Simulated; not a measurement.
# Stretching the linear Ho chain, moments started antiparallel, part 3 of 3

Wanted: energy, moment and open channels of the linear Ho chain, moments started antiparallel from 12 % compression to 30 % stretch.

DFT PBE, plane waves, PAW; relaxation of a chain's period (the session's first sound run).

So far, conductance of the lead as this run defines it (G₀): step 3 (the chain at a fixed length, period over the relaxed period …) 0.0107; step 6 (period over the relaxed period 1, k-mesh 1×1×10) 0.00398; step 7 (period over the relaxed period 1.04, k-mesh 1×1×9) 0.00620; step 8 (period over the relaxed period 1.08, k-mesh 1×1×9) 0.00664; step 9 (period over the relaxed period 1.13, k-mesh 1×1×9) 0.00513.

In doubt: a part-filled 4f shell, where there is one, can sit in one of many states, so energies may not be the lowest and differences between runs may mislead.

### Step 10. The chain at a fixed length, period over the relaxed period 1.2, k-mesh 1×1×8

Level of this step: DFT PBE, plane waves, PAW; channels and complex bands of a perfect chain.

The period is set to 1.2 times the relaxed one: longer bonds narrow the bands.

The cell differs from the one that the last finished run ended in (c 9.851 → 10.461 Å).

File input.yaml:

```yaml
crystal:
  lattice:
    - [7.5, 0.0, 0.0]
    - [0.0, 7.5, 0.0]
    - [0.0, 0.0, 10.4612157769]
  atoms:
    - { symbol: Ho, position: [0.5, 0.5, 0.0], spin: 3.07 }
    - { symbol: Ho, position: [0.5, 0.5, 0.5], spin: -3.07 }
magnetization:
  spin_polarized: true
kpoints:
  mp_grid: { grid: [1, 1, 8] }
scf:
  occupations: { method: fermi_dirac, width: 0.05 }
hamiltonian:
  xc: pbe
output:
  transmission:
    e_range: [-2, 2]
    de: 0.035
    kmesh: [1, 1]
    reduced_basis: true
    leads: [[0, 0]]
  stress: true
```

Command:

```console
dft run input.yaml --threads 4 --pin off --max-ram 8192MiB --backend cpu --events-out ev --progress --plain --runs-dir out
```

Numbers of over 12 decimals in the logs are rounded to 6 here.

Output:

```text
[...]
Crystal: 2 atoms, lattice volume = 588.443 Å³
Basis set: ecut = 420 eV, 11499 PW (Γ)
Bands: 30, of which v1, the nominal top of the filled ones, is band 21 counted from 1 (20 counted from 0)
Symmetry: 16 space group operations
[...]
k-points: 5 of 8
[...]
--- Transmission ---
  basis      : 497 plane waves across, 13 finite elements along
  points     : 1, standing for a mesh of 1 x 1
[...]
crystal 0  : Ho2, at the sites [0, 0], period 10.4612 Å: whole cells are its period
[...]
filled         : 0.3 meV over the level at which it is neutral
    channels       : 0.000000e0 up, 0.000000e0 down
[...]
slowest decay  : 0.0912 /Å at (0.0000, 0.0000)
[key lines of the parts left out:]
SCF converged after 17 iterations
Magnetization: -0.0000 μB (21.0000 up, 21.0000 down)
Free energy (F): -22635.082796 eV
Fermi energy:    -0.485597 eV
P = ⅓ Tr σ = -0.4352 GPa (-4.352 kbar)
```

Elapsed: 4.1 min, on 4 threads of Arm Neoverse V2, shared host; peak memory 1 GiB.

At the computed energy nearest the Fermi level there are 0 spin-up and 0 spin-down channels, and the thermal average gives 0.00236 G₀. The change of length costs 0.130 eV a cell and leaves an absolute moment of 6.10 μB a cell.

For the conductance of the lead as this run defines it, step 3 gave 0.0107 G₀; this run, with period over the relaxed period 1.2 and k-mesh 1×1×8, gives 0.00236 G₀ (-78 %).

### Step 11. At a set period, period over the relaxed period 1.3, k-mesh 1×1×8

The period is set to 1.3 times the relaxed one: longer bonds narrow the bands.

The cell differs from the one that the last finished run ended in (c 10.461 → 11.333 Å).

Changes to input.yaml since step 10:

```diff
@@ -4,3 +4,3 @@
     - [0.0, 7.5, 0.0]
-    - [0.0, 0.0, 10.4612157769]
+    - [0.0, 0.0, 11.3329837583]
   atoms:
```

Output:

```text
[...]
Crystal: 2 atoms, lattice volume = 637.480 Å³
Basis set: ecut = 420 eV, 12461 PW (Γ)
Bands: 30, of which v1, the nominal top of the filled ones, is band 21 counted from 1 (20 counted from 0)
Symmetry: 16 space group operations
[...]
k-points: 5 of 8
[...]
--- Transmission ---
  basis      : 497 plane waves across, 14 finite elements along
  points     : 1, standing for a mesh of 1 x 1
[...]
crystal 0  : Ho2, at the sites [0, 0], period 11.3330 Å: whole cells are its period
[...]
filled         : 0.2 meV over the level at which it is neutral
    channels       : 0.000000e0 up, 0.000000e0 down
[...]
slowest decay  : 0.1144 /Å at (0.0000, 0.0000)
[key lines of the parts left out:]
SCF converged after 16 iterations
Magnetization: 0.0000 μB (21.0000 up, 21.0000 down)
Free energy (F): -22635.012526 eV
Fermi energy:    -0.588519 eV
P = ⅓ Tr σ = -0.3916 GPa (-3.916 kbar)
```

Wall time 4.2 min (4 threads); peak memory 1.1 GiB.

At the computed energy nearest the Fermi level there are 0 spin-up and 0 spin-down channels, and the thermal average gives 4.7e-4 G₀. The change of length costs 0.199 eV a cell and leaves an absolute moment of 6.09 μB a cell.

### Step 12. The series together

Times are for 4 threads of Arm Neoverse V2, shared host. Results by setting:

```csv
no.,period over the relaxed period,conductance of the lead as this run defines it (G₀),absolute moment (μB),energy at zero smearing less the lowest (eV),time,memory (GiB)
1,0.88,0.01072,6.346,0.1744,5.1 min,0.86
2,0.92,7.44e-4,6.211,0.06645,4.5 min,0.86
3,0.96,0.001351,6.170,0.01557,6.1 min,1.6
4,1,0.003976,6.140,0,5.5 min,1.6
5,1.04,0.006204,6.125,0.009553,4.8 min,1.6
6,1.08,0.006636,6.116,0.03350,4 min,0.9
7,1.13,0.005126,6.107,0.07280,4.4 min,0.93
8,1.2,0.002365,6.096,0.1304,4.1 min,1.0
9,1.3,4.69e-4,6.088,0.1989,4.2 min,1.1
```

### Step 13. A repeat with changed settings

This step: DFT PBE, plane waves, PAW; channels and complex bands of a perfect chain; changed: output.transmission.temperature = 0, scf.max_iter = 50.

The input of the run at the relaxed period is made doubtful on purpose.

Changes to input.yaml since step 11:

```diff
@@ -4,3 +4,3 @@
     - [0.0, 7.5, 0.0]
-    - [0.0, 0.0, 11.3329837583]
+    - [0.0, 0.0, 8.7176798141]
   atoms:
@@ -11,5 +11,6 @@
 kpoints:
-  mp_grid: { grid: [1, 1, 8] }
+  mp_grid: { grid: [1, 1, 10] }
 scf:
   occupations: { method: fermi_dirac, width: 0.05 }
+  max_iter: 50
 hamiltonian:
@@ -23,2 +24,3 @@
     leads: [[0, 0]]
+    temperature: 0
   stress: true
```

Output:

```text
Error: invalid value for `output.transmission.temperature`: must be finite and ≥ 1.2; got 0 K
```

Wall time 0.04 s (4 threads); peak memory 0.08 GiB.

The program refused the input before any cycle.

The program's message: “Error: invalid value for `output.transmission.temperature`: must be finite and ≥ 1.2; got 0 K”

The change that led to it: output.transmission.temperature = 0.

### Step 14. Outcome

```
relaxed cell length              : 8.718 Å
conductance at period × 0.88     : 0.0107 G₀
conductance at period × 1.0      : 0.00398 G₀
conductance at period × 1.13     : 0.00513 G₀
conductance at period × 1.3      : 4.7e-4 G₀
absolute moment at period × 0.88 : 6.35 μB
absolute moment at period × 1.0  : 6.14 μB
absolute moment at period × 1.3  : 6.09 μB
```

In words: At the relaxed period it is a straight line with bonds of 4.36 Å, as the straight start enforces by symmetry. Transport is coherent and elastic here: the atoms are frozen, so scattering by vibrations plays no part. Spin-orbit coupling is left out, which matters for the bands of heavy atoms. The open f shell is treated without a Hubbard term, so its bands lie too near the Fermi level. No search over magnetic orders was made; another may lie lower. The box is narrow for bonds this long, so the chain feels its sideways images.

[Logs are printed without paths, hosts, clocks, repeated set-up lines and the standing remarks that a program may print on its own settings, such as how far it seeks lower states.]

[Hosts, paths, dates, database ids (printed as entryN), source tags and the programs' standing remarks are cut or masked in the printed files.]
